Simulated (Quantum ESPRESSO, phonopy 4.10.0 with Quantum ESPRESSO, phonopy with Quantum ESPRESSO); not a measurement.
# C, 2 layers: zone-centre modes from displaced atoms, part 2 of 2

Is this structure of C, 2 layers stable at the zone centre?

Quantum ESPRESSO 7.5; DFT LDA, plane waves, GBRV ultrasoft pseudopotentials (first level; the others are named where they enter).

So far. Step 4 (From forces to phonons, Quantum ESPRESSO LDA (own cell)): The lowest optical mode at Γ lies at 29 cm⁻¹. The 3 lowest optical modes, in which whole layers slide or breathe, lie at 29 and 82 cm⁻¹.

## (7) Force constants by phonopy, Quantum ESPRESSO PBEsol (own cell)

Level of this step: DFT PBEsol, plane waves, GBRV ultrasoft pseudopotentials (phonopy 4.10.0 with Quantum ESPRESSO).

Input file phonons.py:

```python
import numpy as np
import phonopy

ph = phonopy.load('phonopy_disp.yaml', produce_fc=False, is_nac=False)
f = np.load('forces.npy')
ph.forces = f - f.mean(axis=1, keepdims=True)
ph.produce_force_constants()
ph.symmetrize_force_constants()
ph.run_qpoints([[0, 0, 0]])
print('THz', np.round(ph.qpoints.frequencies[0], 3))
ph.set_irreps([0, 0, 0], degeneracy_tolerance=0.05)
ph.show_irreps()
```

Launch:

```sh
$ python phonons.py
```

The log of the run:

```text
THz [-0.    -0.     0.     0.536  0.536  1.19  26.274 26.304 46.748 46.748
 46.765 46.765]

-------------------------------
  Irreducible representations
-------------------------------
q-point: [0. 0. 0.]
Point group: -3m
Point group at q-point: -3m

Original rotation matrices:

     1         2         3         4         5         6
 --------  --------  --------  --------  --------  --------
  1  0  0  -1  0  0   0 -1  0   0  1  0  -1  1  0   1 -1  0
  0  1  0   0 -1  0   1 -1  0  -1  1  0  -1  0  0   1  0  0
  0  0  1   0  0 -1   0  0  1   0  0 -1   0  0  1   0  0 -1

     7         8         9        10        11        12
 --------  --------  --------  --------  --------  --------
  0  1  0   0 -1  0   1 -1  0  -1  1  0  -1  0  0   1  0  0
  1  0  0  -1  0  0   0 -1  0   0  1  0  -1  1  0   1 -1  0
  0  0 -1   0  0  1   0  0 -1   0  0  1   0  0 -1   0  0  1

Transformation matrix:

 1.000 -0.000  0.000
-0.000  1.000  0.000
 0.000  0.000  1.000

Rotation matrices after transformation matrix:

     E         i        C3        S6        C3        S6
 --------  --------  --------  --------  --------  --------
  1  0  0  -1  0  0   0 -1  0   0  1  0  -1  1  0   1 -1  0
  0  1  0   0 -1  0   1 -1  0  -1  1  0  -1  0  0   1  0  0
  0  0  1   0  0 -1   0  0  1   0  0 -1   0  0  1   0  0 -1

    C2'       sgd       C2'       sgd       C2'       sgd
 --------  --------  --------  --------  --------  --------
  0  1  0   0 -1  0   1 -1  0  -1  1  0  -1  0  0   1  0  0
  1  0  0  -1  0  0   0 -1  0   0  1  0  -1  1  0   1 -1  0
  0  0 -1   0  0  1   0  0 -1   0  0  1   0  0 -1   0  0  1

Character table:

  1 (  -0.000): Not found. Try adjusting tolerance value in IRREPS.
    ( 3,   0.0) ( 3, 180.0) ( 0,   0.0) ( 0,   0.0) ( 0,   0.0) ( 0,   0.0)
    ( 1, 180.0) ( 1,   0.0) ( 1, 180.0) ( 1,   0.0) ( 1, 180.0) ( 1,   0.0)

  4 (   0.536): Eg
    ( 2,   0.0) ( 2,   0.0) ( 1, 180.0) ( 1, 180.0) ( 1, 180.0) ( 1, 180.0)
    ( 0,   0.0) ( 0,   0.0) ( 0,   0.0) ( 0,   0.0) ( 0,   0.0) ( 0,   0.0)

  6 (   1.190): A1g
    ( 1,   0.0) ( 1,   0.0) ( 1,   0.0) ( 1,   0.0) ( 1,   0.0) ( 1,   0.0)
    ( 1,   0.0) ( 1,   0.0) ( 1,   0.0) ( 1,   0.0) ( 1,   0.0) ( 1,   0.0)

  7 (  26.274): Not found. Try adjusting tolerance value in IRREPS.
    ( 2,   0.0) ( 0,   0.0) ( 2,   0.0) ( 0,   0.0) ( 2,   0.0) ( 0,   0.0)
    ( 0,   0.0) ( 2,   0.0) ( 0,   0.0) ( 2,   0.0) ( 0,   0.0) ( 2,   0.0)

  9 (  46.748): Not found. Try adjusting tolerance value in IRREPS.
    ( 4,   0.0) ( 0,   0.0) ( 2, 180.0) ( 0,   0.0) ( 2, 180.0) ( 0,   0.0)
    ( 0,   0.0) ( 0,   0.0) ( 0,   0.0) ( 0,   0.0) ( 0,   0.0) ( 0,   0.0)
```

Numbers from this step:

- highest optical zone-centre mode (no LO-TO term): 1560 cm⁻¹
- lowest optical zone-centre mode: 17.88 cm⁻¹

No LO-TO term; unit eigenvectors of the mass-weighted matrix. Modes at Γ:

```tsv
mode	frequency (cm⁻¹)
1	0.0
2	0.0
3	0.0
4	17.9
5	17.9
6	39.7
7	876.4
8	877.4
9	1559.3
10	1559.3
11	1559.9
12	1559.9
```

The highest optical mode goes from 1592 cm⁻¹ in the first level to 1560 cm⁻¹, in a cell 1.2 % larger, which alone would push it that way. The 3 lowest optical modes, in which whole layers slide or breathe, lie at 18 and 40 cm⁻¹.

## (8) Side by side: Quantum ESPRESSO LDA GBRV ultrasoft 45 (own cell) and Quantum ESPRESSO PBEsol GBRV ultrasoft 45 (own cell)

Modes are matched by rank at each shared wavevector, so modes of unlike symmetry can be paired where their order differs.

Worked out from the results:

- root-mean-square difference: 27.19 cm⁻¹
- largest difference: 42.11 cm⁻¹

Mode numbers are those of the first run; the acoustic modes at Γ are left out. Frequencies side by side, by row:

```tsv
q (reciprocal lattice)	mode	Quantum ESPRESSO LDA GBRV ultrasoft 45 (own cell) (cm⁻¹)	Quantum ESPRESSO PBEsol GBRV ultrasoft 45 (own cell) (cm⁻¹)
0 0 0	4	28.97	17.88
0 0 0	5	28.97	17.88
0 0 0	6	81.8	39.69
0 0 0	7	893.5	876.4
0 0 0	8	896.1	877.4
0 0 0	9	1590	1559
0 0 0	10	1590	1559
0 0 0	11	1592	1560
0 0 0	12	1592	1560
```

The largest difference on the solved modes is 42.1 cm⁻¹, 2.6 % of the first level's highest frequency, between 82 and 40 cm⁻¹ as paired by rank.

## (9) All levels side by side

Results and cost are set side by side.

Optical modes at the zone centre, no LO-TO term; the CPU times of displaced-cell rows hold their relaxation where they had one. Levels:

```tsv
level	volume (Å³/atom)	highest (cm⁻¹)	median (cm⁻¹)	lowest optical (cm⁻¹)	imaginary modes	CPU time (s)
Quantum ESPRESSO LDA GBRV ultrasoft 45 (own cell)	23.73	1592	896.1	29	0	614.7
Quantum ESPRESSO PBEsol GBRV ultrasoft 45 (own cell)	24.03	1560	877.4	17.9	0	566.1
```

The highest mode spans 1559.9 to 1592.1 cm⁻¹ over the rows.

## (10) Outcome

```json
{"space group after relaxation": "P-3m1", "highest and lowest optical mode, Quantum ESPRESSO LDA GBRV ultrasoft 45 (own cell)": "1592 and 29 cm⁻¹", "highest and lowest optical mode, Quantum ESPRESSO PBEsol GBRV ultrasoft 45 (own cell)": "1560 and 18 cm⁻¹", "highest optical zone-centre mode (no LO-TO term) (first level)": "1592 cm⁻¹"}
```

With Quantum ESPRESSO LDA the optical modes of C at the zone centre run from 29 to 1592 cm⁻¹, so it is stable at Γ. Each in its own relaxed cell, Quantum ESPRESSO PBEsol GBRV ultrasoft 45 misses Quantum ESPRESSO LDA GBRV ultrasoft 45 by 1.7 % of its highest frequency (root mean square). The rigid-layer modes lie at 29 and 82 cm⁻¹ with LDA; 18 and 40 cm⁻¹ with PBEsol. The shear modes among them rest on in-plane shifts of a few thousandths of an Å and are less sure than the breathing modes. Where modes are paired by rank, a crossing of modes can hide larger changes than these shares show. No row of the table has an imaginary mode at the zone centre; other wavevectors were not solved. These are harmonic frequencies at zero temperature: anharmonic shifts and linewidths and thermal expansion are left out. The sheet is repeated along c with vacuum between and no cut of the Coulomb interaction. In a metal the frequencies hang on the k mesh and the smearing, most of all near Kohn anomalies. The slab follows the bulk's usual stacking. Volumes include the vacuum, so their changes are changes of area. Without a dispersion term the binding between layers is left to the functional's own error: LDA binds by chance, gradient-corrected functionals hardly bind.

Measured cost of this study's runs, whether or not they are used above (Quantum ESPRESSO, C, 4 atoms, k-mesh 15×15×1), all on 4 threads of Intel Xeon Platinum 8488C (Sapphire Rapids), shared host:

| run | level | supercell | wall time |
| --- | --- | --- | --- |
| relax cell and atoms | LDA | – | 1.8 min |
| forces on displaced supercells | LDA | 1×1×1 | 50 s |
| forces on displaced supercells | PBEsol | 1×1×1 | 52 s |

[Host names and launcher messages were left out of these logs when they were recorded.]

[Logs are printed without paths, hosts, clocks, repeated set-up lines and the standing remarks that a program may print on its own settings, such as how far it seeks lower states.]

[Hosts, paths, dates, database ids (printed as entryN), source tags and the programs' standing remarks are cut or masked in the printed files.]
